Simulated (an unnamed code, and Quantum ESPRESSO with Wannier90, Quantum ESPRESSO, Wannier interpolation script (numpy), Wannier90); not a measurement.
**free-standing square Nb monolayer, spacing 3.069 A: Hall conductivities by two programs**

Aim: run one cell of free-standing square Nb monolayer, spacing 3.069 A through two programs and see how far the Hall conductivities agree.

Main program and level: unnamed code, and Quantum ESPRESSO with Wannier90; PBE, plane waves, spinors with spin–orbit coupling; Wannier interpolation.

## Step 1: Set-up

The cell holds 1 atom: 1 Nb. Cell: a = 3.069 Å, b = 3.069 Å, c = 14.000 Å, α = 90.0°, β = 90.0°, γ = 90.0°. model lattice. Vacuum lies along c.

 

## Step 2: SCF on spinors, the unnamed code

Without spin–orbit coupling the anomalous Hall conductivity of a collinear magnet vanishes, so the run uses two-component states. It also sets the energy scale for the windows of the Wannier step. With the coupling on, the direction of the moments lowers the symmetry and decides which components may be finite. A path through the zone is solved too, as a test for the model.

Starting order: parallel moments, majority spin along (0.00, 0.00, 1.00).

Input file input.yaml:

```yaml
crystal:
  lattice:
    - [3.069, 0.0, 0.0]
    - [0.0, 3.069, 0.0]
    - [0.0, 0.0, 14.0]
  atoms:
    - { symbol: Nb, position: [0.0, 0.0, 0.5], spin: 1.0, spin_axis: [0.0, 0.0, 1.0] }
kpoints:
  mp_grid: { grid: [7, 7, 1] }
  band_path:
    path: [[0.0, 0.0, 0.0], [0.0, 0.5, 0.0], [0.5, 0.5, 0.0], [0.0, 0.0, 0.0]]
    npoints: 15
scf:
  occupations: { method: fermi_dirac, width: 0.05 }
  n_extra_bands: 15
  max_iter: 120
hamiltonian:
  xc: pbe
  pseudopotentials: { kind: nc_fr }
magnetization:
  noncollinear: true
  spin_orbit: true
basis:
  ecutwfc: 890.0
output:
  write_bands: true
  eigenvalues: true
checkpoint:
  write: ck
```

Started as:

```sh
$ dft run input.yaml --threads 2 --pin off --max-ram 6144MiB --backend cpu --events-out ev --progress --plain --runs-dir out
```

Numbers of over 12 decimals in the logs are rounded to 6 here.

Output:

```text
Warning: basis.ecutwfc = 890 eV is below the records' recommended 1115.666836 eV, and the density's cutoff is lower with it unless basis.ecutrho_ratio is high enough to keep the records' density cutoff: compare with a run at a higher cutoff
scf.n_extra_bands = 15 over 13 filled bands (N_el = 13.0): the run solves 28 bands
Engine: dft, aarch64-unknown-linux-gnu
Pseudopotentials: kind: nc_fr
[...]
k-point 0: bands = [... 9 lower, -4.5363, -2.5926, -2.5926, -1.4725, -1.4725, -0.1738, -0.1738, 0.8307, ... 11 higher]
  k-point 1: bands = [... 9 lower, -4.1050, -2.2825, -2.2825, -1.2915, -1.2914, -0.6817, -0.6816, 0.9192, ... 11 higher]
  k-point 2: bands = [... 9 lower, -3.1990, -1.5134, -1.5134, -1.3746, -1.3746, -0.7238, -0.7238, 0.9400, ... 11 higher]
  k-point 9: bands = [... 9 lower, -2.8375, -1.3212, -1.3212, -1.1965, -1.1965, 0.2591, 0.2592, 2.2790, ... 11 higher]
[key lines of the parts left out:]
SCF converged after 21 iterations
Magnetization: |M| = 0.0000 μB,  M = (+0.0000, +0.0000, -0.0000) μB
Free energy (F): -1691.187341 eV
Fermi energy:    -1.068377 eV
```

The job ended after 43 s (2 threads of Arm Neoverse V2, shared host; peak memory 0.81 GiB).

This step gave:

```yaml
fermi_energy: -1.068 eV
magnetization: 0 μB
```

The moments are lost.

The cutoff lies under the one recommended for these potentials, to save time; total energies need not be converged at it.

## Step 3: The Wannier set

The dense sums are done on a tight-binding model made from this coarse mesh. The frozen window covers the Fermi energy, where the model has to be best; the outer window reaches high to give the trial orbitals states to project on.

Trial orbitals: Nb 5s, Nb 5p and Nb 4d (18 spinor functions). The windows are counted from the Fermi energy of the run before: outer to 38.0 eV above it, frozen to 3.0 eV.

input.yaml, the sections that differ from step 2:

```yaml
kpoints:
  mp_grid: { grid: [7, 7, 1] }
checkpoint:
  read: ck
  post_process_only: true
output:
  wannier:
    kmesh: [5, 5, 1]
    projections:
      - { species: Nb, l: s, shell: 5 }
      - { species: Nb, l: p, shell: 5 }
      - { species: Nb, l: d, shell: 4 }
    seedname: w
    disentanglement: { window: [-4.69, 36.93], frozen_window: [-4.69, 1.93] }
# crystal, scf, hamiltonian, magnetization, basis: as in step 2
```

Output:

```text
[...]
Nb: the file doesn't list 5p, so it is added from the neutral free atom
[...]
Crystal: 1 atoms, lattice volume = 131.863 Å³
Basis set: ecut = 890 eV, 7989 PW (Γ)
Bands: 28, of which v1, the nominal top of the filled ones, is band 13 counted from 1 (12 counted from 0)
Symmetry: 8 space group operations + 8 with time reversal
[...]
k-points: 10 of 49 (time reversal used)
[...]
--- Band table (eV; the first three rows and the last of 10) ---
  k-point 0: bands = [... 9 lower, -4.5363, -2.5926, -2.5926, -1.4725, -1.4725, -0.1738, -0.1738, 0.8307, ... 11 higher]
  k-point 1: bands = [... 9 lower, -4.1050, -2.2825, -2.2825, -1.2915, -1.2914, -0.6817, -0.6816, 0.9192, ... 11 higher]
  k-point 2: bands = [... 9 lower, -3.1990, -1.5134, -1.5134, -1.3746, -1.3746, -0.7238, -0.7238, 0.9400, ... 11 higher]
  k-point 9: bands = [... 9 lower, -2.8375, -1.3212, -1.3212, -1.1965, -1.1965, 0.2591, 0.2592, 2.2790, ... 11 higher]
[key lines of the parts left out:]
Magnetization: |M| = 0.0000 μB,  M = (-0.0000, -0.0000, -0.0000) μB
Free energy (F): -1691.187341 eV
Fermi energy:    -1.068377 eV
```

Elapsed: 5.4 min, on 2 threads; peak memory 2.2 GiB.

The run wrote the overlaps, projections and energies for the next step.

## Step 4: Berry-phase sums

The spin Berry curvature peaks sharply where spin–orbit coupling splits states near the Fermi energy, so the sum is repeated on finer meshes, and a temperature smooths the occupation step.

A script picks the subspace from the projections, lowers the spread by a short descent, and takes spin and orbital operators from the orthonormalised projections. Pairs of states closer than 0.02 eV are damped in the spin and orbital sums (the key broadening serves the optics alone). Meshes are rounded to multiples of the Wannier mesh, and the results are averaged over the point group, which imposes its zeros and equalities. The tops of the windows are set anew from the energies on the Wannier mesh. The cell holds 14.0 Å along the normal, vacuum included. Logs give S/cm of that cell; tables and results give the sheet's conductance, and components with a current or field along the normal have no meaning. The axis is that of the majority spin, which the programs print as a positive magnetization.

Input file berry.in:

```
seed = w
model = projections
fermi_energy = -1.06838
temperature = 300
threads = 2
electrons = 5
meshes = 55 55 1  115 115 1  170 170 1
reduce_mesh = true
outer_window = -4.69 35.93
frozen_window = -4.69 1.93
subspace_iterations = 15
spread_steps = 150
start = atomic
broadening = 0.1
bands_file = bands.tsv
path = 0 0 0  0 0.5 0  0.5 0.5 0  0 0 0
check_window = 1.5
```

Started as:

```sh
$ python berry.py berry.in
```

Output:

```text
Wannier interpolation of Berry-phase quantities

 bands 164, functions 18, k-points 25 (5 5 1), neighbours 6
 states in the outer window: 124 to 154; frozen: 10 to 14
 subspace: Omega_I = 21.2393 A^2 after 15 iterations; least singular value of the projections 6.61e-02; spread descent 150 steps; share on the trial orbitals 0.9451
 total spread 26.8604 A^2
   n      centre (A)                     spread (A^2)
   1   -0.1484    0.0879    5.9752     1.8124
   2    0.2536    0.1192    5.9870     1.7753
   3   -0.2650    0.1601    8.0705     1.8224
   4    0.4493    0.2348    7.8050     1.6360
   5    0.5111    0.5000    6.7191     1.4239
   6   -0.4220    0.4199    6.6113     1.4380
[...]
sums are averaged over 32 operations of the point group (16 with time reversal)
 Fermi level of the model for 5 electrons at 300 K: -1.0163 eV (+52 meV from the typed one)

 bands on the path within 1.5 eV of the Fermi level: miss against the run's own, r.m.s. 22.6 meV, largest 75 meV (662 levels)
 model ready after 4 s

 anomalous Hall conductivity at the Fermi level (S/cm)
   mesh            T = 0: yz          zx          xy    |  T: yz          zx          xy       seconds   points summed
   55   55    1          0.0         0.0         0.0  |         0.0         0.0         0.0       0.7      3025
  115  115    1          0.0         0.0         0.0  |         0.0         0.0         0.0       0.5      1950
  170  170    1          0.0         0.0         0.0  |         0.0         0.0         0.0       1.0      4275
 mesh 55 55 1: spin Hall z:xy x:yz y:zx      13.0       1.7      -6.8; orbital    1138.2    -418.0     516.0; Nernst   0.000   0.000   0.000
 mesh 115 115 1: spin Hall z:xy x:yz y:zx      11.9       1.8      -6.7; orbital    1139.2    -418.0     516.2; Nernst   0.000   0.000   0.000
 mesh 170 170 1: spin Hall z:xy x:yz y:zx      11.7       1.8      -6.7; orbital    1139.4    -417.9     516.3; Nernst   0.000   0.000   0.000
 largest part removed by the averaging on the shifted mesh 55 55 1 (noise of model and mesh): ahc 1, shc 3, ohc 4

 at the Fermi level, T = 300 K: states below 5.000, density of states 3.090 /eV a cell
[...]
plasma energies xx yy zz (eV):    3.557    3.557    0.000
[...]
spin Hall conductivity ((hbar/e) S/cm); rows current, columns field
   x         0.0        0.0        0.0
             0.0        0.0        1.8
             0.0        6.7        0.0
   y         0.0        0.0       -1.8
             0.0        0.0        0.0
            -6.7        0.0        0.0
   z         0.0       11.7        0.0
           -11.7        0.0        0.0
             0.0        0.0        0.0
 orbital (atom-centred) Hall conductivity ((hbar/e) S/cm); rows current, columns field
   x         0.0        0.0        0.0
             0.0        0.0     -417.9
             0.0     -516.3        0.0
   y         0.0        0.0      417.9
             0.0        0.0        0.0
           516.3        0.0        0.0
   z         0.0     1139.4        0.0
         -1139.4        0.0        0.0
             0.0        0.0        0.0
[...]
done after 7 s
```

It took 7.1 s on 2 threads; peak memory 0.35 GiB; 9.4 s of CPU time.

Counting electrons on the dense mesh moves the Fermi energy by +52 meV from the typed one; the mesh and smearing of the self-consistent run and the miss of the model all enter. All sums of the script use the moved value.

The model follows the run's bands within 1.5 eV of the Fermi energy to 23 meV r.m.s. and 75 meV at worst, inside the 50 and 400 meV that were set as limits.

On the meshes from coarse to fine the spin Hall component z:xy at 300 K reads 0.047, 0.043 and 0.042 (hbar/e) e²/h. The value is small, and the last step changes it by about 7.2e-4.

T = 300 K, mesh [170, 170, 1]. The spin Hall conductivity, z:xy by shift of the Fermi energy, zero at the neutral filling:

shift of the Fermi energy (eV), spin Hall conductivity, z:xy ((hbar/e) e²/h) and a bar from the least value:
```
    -1.50       0.00 #######################
    -1.35      -0.01 #######################
    -1.20      -0.02 #######################
    -1.05      -0.06 ######################
    -0.95      -0.14 #####################
    -0.80      -0.16 #####################
    -0.65      -0.19 ####################
    -0.50      -0.51 ################
    -0.35      -1.64 
    -0.20      -1.04 #########
    -0.05      -0.11 ######################
     0.00       0.04 ########################
     0.05       0.04 ########################
     0.20      -0.12 #####################
     0.35      -0.08 ######################
     0.50       0.22 ##########################
     0.65      -0.12 #####################
     0.80       0.02 #######################
     0.95       0.03 #######################
     1.05      -0.01 #######################
     1.20       0.01 #######################
     1.35       0.49 ##############################
     1.50       0.09 ########################
```

## Step 5: Self-consistent run, Quantum ESPRESSO

The second program starts from the same cell and the same pattern of moments (typed as fractions of the valence charge, somewhat larger).

Starting order: parallel moments, majority spin along (0.00, 0.00, 1.00).

Input file scf.in:

```
&control
  calculation = 'scf', prefix = 'w', outdir = './tmp', pseudo_dir = './pseudo'
/
&system
  ibrav = 0, nat = 1, ntyp = 1
  ecutwfc = 70
  occupations = 'smearing', smearing = 'fd', degauss = 0.003675
  nbnd = 29
  noncolin = .true., lspinorb = .true.
  starting_magnetization(1) = 0.115, angle1(1) = 0.0000, angle2(1) = 0.0000
/
&electrons
  conv_thr = 1e-09, mixing_beta = 0.4, mixing_mode = 'plain', electron_maxstep = 100
/
CELL_PARAMETERS angstrom
 3.06900000 0.00000000 0.00000000
 0.00000000 3.06900000 0.00000000
 0.00000000 0.00000000 14.00000000
ATOMIC_SPECIES
 Nb 1.0 Nb.upf
ATOMIC_POSITIONS crystal
 Nb 0.00000000 0.00000000 0.50000000
K_POINTS automatic
 7 7 1 0 0 0
```

Started as:

```sh
$ OMP_NUM_THREADS=1 mpirun -n 2 pw.x -nk 2 -in scf.in > scf.out
```

Output:

```text
[excerpt: banner, timings and solver notes left out]
Program PWSCF v.7.5 starts
     bravais-lattice index     =            0
     lattice parameter (alat)  =       5.7996  a.u.
     unit-cell volume          =     889.8533 (a.u.)^3
     number of atoms/cell      =            1
     number of atomic types    =            1
     number of electrons       =        13.00
     number of Kohn-Sham states=           29
[...]
Called by *egterg:
     Called by h_psi:
     General routines
     Parallel routines
=------------------------------------------------------------------------------=
   JOB DONE.
=------------------------------------------------------------------------------=
=------------------------------------------------------------------------------=
   JOB DONE.
=------------------------------------------------------------------------------=
[key lines of the parts left out:]
total magnetization       =     0.00     0.00     0.00 Bohr mag/cell
!    total energy              =    -124.30150658 Ry
the Fermi energy is    -1.0681 ev
convergence has been achieved in  56 iterations
```

Numbers from this step:

```
Fermi energy           : -1.068 eV
magnetization          : 0, 0, 0 μB
absolute magnetization : 0 μB
```

The moments are lost.

## Step 6: Non-self-consistent run

This interface needs every point of a uniform mesh, without symmetry, and many empty states for the outer window.

Input file nscf.in:

```
&control
  calculation = 'nscf', prefix = 'w', outdir = './tmp', pseudo_dir = './pseudo', verbosity = 'low'
/
&system
  ibrav = 0, nat = 1, ntyp = 1
  ecutwfc = 70
  occupations = 'smearing', smearing = 'fd', degauss = 0.003675
  nbnd = 89
  noncolin = .true., lspinorb = .true.
  starting_magnetization(1) = 0.115, angle1(1) = 0.0000, angle2(1) = 0.0000
  nosym = .true., noinv = .true.
/
&electrons
  conv_thr = 1e-09, mixing_beta = 0.4, mixing_mode = 'plain', electron_maxstep = 100, diago_full_acc = .true.
/
CELL_PARAMETERS angstrom
 3.06900000 0.00000000 0.00000000
 0.00000000 3.06900000 0.00000000
 0.00000000 0.00000000 14.00000000
ATOMIC_SPECIES
 Nb 1.0 Nb.upf
ATOMIC_POSITIONS crystal
 Nb 0.00000000 0.00000000 0.50000000
K_POINTS crystal
25
 0.0000000000 0.0000000000 0.0000000000 0.04000000
 0.0000000000 0.2000000000 0.0000000000 0.04000000
 0.0000000000 0.4000000000 0.0000000000 0.04000000
 ... (the rest of the uniform mesh)
```

Started as:

```sh
$ OMP_NUM_THREADS=1 mpirun -n 2 pw.x -nk 2 -in nscf.in > nscf.out
```

Output:

```text
[excerpt: banner, timings and solver notes left out]
[banner, memory and clock lines left out]
     bravais-lattice index     =            0
     lattice parameter (alat)  =       5.7996  a.u.
     unit-cell volume          =     889.8533 (a.u.)^3
     number of atoms/cell      =            1
     number of atomic types    =            1
     number of electrons       =        13.00
     number of Kohn-Sham states=           89
     kinetic-energy cutoff     =      70.0000  Ry
     charge density cutoff     =     280.0000  Ry
[...]
17.6573  17.6575  17.9893  17.9893  18.0328  18.0328  18.0774  18.0777
    19.0887  19.0892  19.5586  19.5587  20.2672  20.2673  20.6570  20.6570
    21.4529  21.4530  21.5123  21.5124  22.4886  22.4888  22.5891  22.5894
    23.4320  23.4322  23.5490  23.5492  23.9810  23.9813  24.0598  24.0601
    24.5789
     the Fermi energy is    -1.0545 ev
     (compare with:    -1.0681 eV, computed in scf)
     XML data file, pseudopotentials, collected wavefunctions
```

## Step 7: Overlaps, projections and spin matrices

Overlaps between neighbouring points give spreads and the position operator; the spin matrices serve the spin current.

Input file pw2wan.in:

```
&inputpp
  outdir = './tmp', prefix = 'w', seedname = 'w'
  write_mmn = .true., write_amn = .true., write_spn = .true., spn_formatted = .true.
/
```

Started as:

```sh
$ OMP_NUM_THREADS=1 mpirun -n 2 pw2wannier90.x -in pw2wan.in > pw2wannier90.out
```

Output:

```text
[excerpt: banner, timings and solver notes left out]
[banner, memory and clock lines left out]
     Reading nscf_save data
     ./tmp/w.save/
     IMPORTANT: XC functional enforced from input :
     Exchange-correlation= PBE
                           (   1   4   3   4   0   0   0)
     Any further DFT definition will be discarded
     Please, verify this is what you really want
     Reading collected, re-writing distributed wavefunctions
      Spin CASE ( non-collinear )
  Wannier mode is: standalone
  -----------------
  *** Reading nnkp
  -----------------
[...]
0.000000    0.000000    2.280873  1  1  1    1.000000
[... cut ...]
  *** Compute  A projections
  Number of local k points =       25
  AMN calculated
  ---------------
  *** Compute  M
  ---------------
  Number of local k points =       25
  MMN calculated
  ------------------
  *** Compute  Spin
  ------------------
  Number of local k points =       25
  SPIN calculated
  *** Orbital terms are not computed
  *** SHC terms are not computed
  ----------------
  *** Write bands
  ----------------
  *** Plot info is not printed
  *** Parity info is not printed
  ------------
  *** Stop pp
  ------------
     Internal routines:
     Internal routines:
```

## Step 8: Wannier90

The subspace is chosen for smoothness across the zone with the frozen states kept; with no localisation steps the functions are the projections of the trial orbitals on that subspace.

Input file w.win:

```
num_wann = 18
num_bands = 81
exclude_bands = 1-8
dis_win_max = 23.96
dis_froz_max = 1.93
dis_num_iter = 40
dis_conv_tol = 1e-7
dis_mix_ratio = 0.8
num_iter = 0
conv_tol = 1e-6
conv_window = 4
num_print_cycles = 50
guiding_centres = true
spinors = true
spn_formatted = true
write_u_matrices = true
begin projections
f=0.000000,0.000000,0.500000:s;p;d
end projections
begin unit_cell_cart
ang
 3.06900000 0.00000000 0.00000000
 0.00000000 3.06900000 0.00000000
 0.00000000 0.00000000 14.00000000
end unit_cell_cart
begin atoms_frac
Nb 0.00000000 0.00000000 0.50000000
end atoms_frac
mp_grid = 5 5 1
begin kpoints
 0.0000000000 0.0000000000 0.0000000000
 0.0000000000 0.2000000000 0.0000000000
 0.0000000000 0.4000000000 0.0000000000
 ... (the rest of the uniform mesh)
end kpoints
```

Started as:

```sh
$ OMP_NUM_THREADS=1 mpirun -n 2 wannier90.x w > wannier90.out
```

Output:

```text
[excerpt: banners, tables of k-points and intermediate centres left out]
                                    SYSTEM
                                    ------
                              Lattice Vectors (Ang)
                    a_1     3.069000   0.000000   0.000000
                    a_2     0.000000   3.069000   0.000000
                    a_3     0.000000   0.000000  14.000000
                   Unit Cell Volume:     131.86265  (Ang^3)
                        Reciprocal-Space Vectors (Ang^-1)
                    b_1     2.047307   0.000000   0.000000
[...]
 All done: wannier90 exiting
```

Wannier90's subspace iteration was stopped at its cap, which is common practice; the check of the interpolation is the first test of the model.

Numbers from this step:

```yaml
gauge_invariant_spread: 23.93 Å²
diagonal_spread: 3.76e-4 Å²
off_diagonal_spread: 14.79 Å²
total_spread: 38.72 Å²
```

Interpolated by postw90 (geninterp) along a path through the zone, the model misses the run's bands near the Fermi energy by 16 meV r.m.s. (48 meV at most).

(Part 1 of 2 ends here.)

[Logs and program files are shortened in this print: banners, set-up blocks, solver, clock and traceback lines can be left out without a mark of their own.]

[Logs are printed without paths, hosts, clocks, repeated set-up lines and the standing remarks that a program may print on its own settings, such as how far it seeks lower states.]

[Hosts, paths, dates, database ids (printed as entryN), source tags and the programs' standing remarks are cut or masked in the printed files.]

[Where a cell is said to come from a database of computed structures, the database is the Materials Project.]

[Lattice constants of own cells that a recipe calls measured were typed without a cited source.]
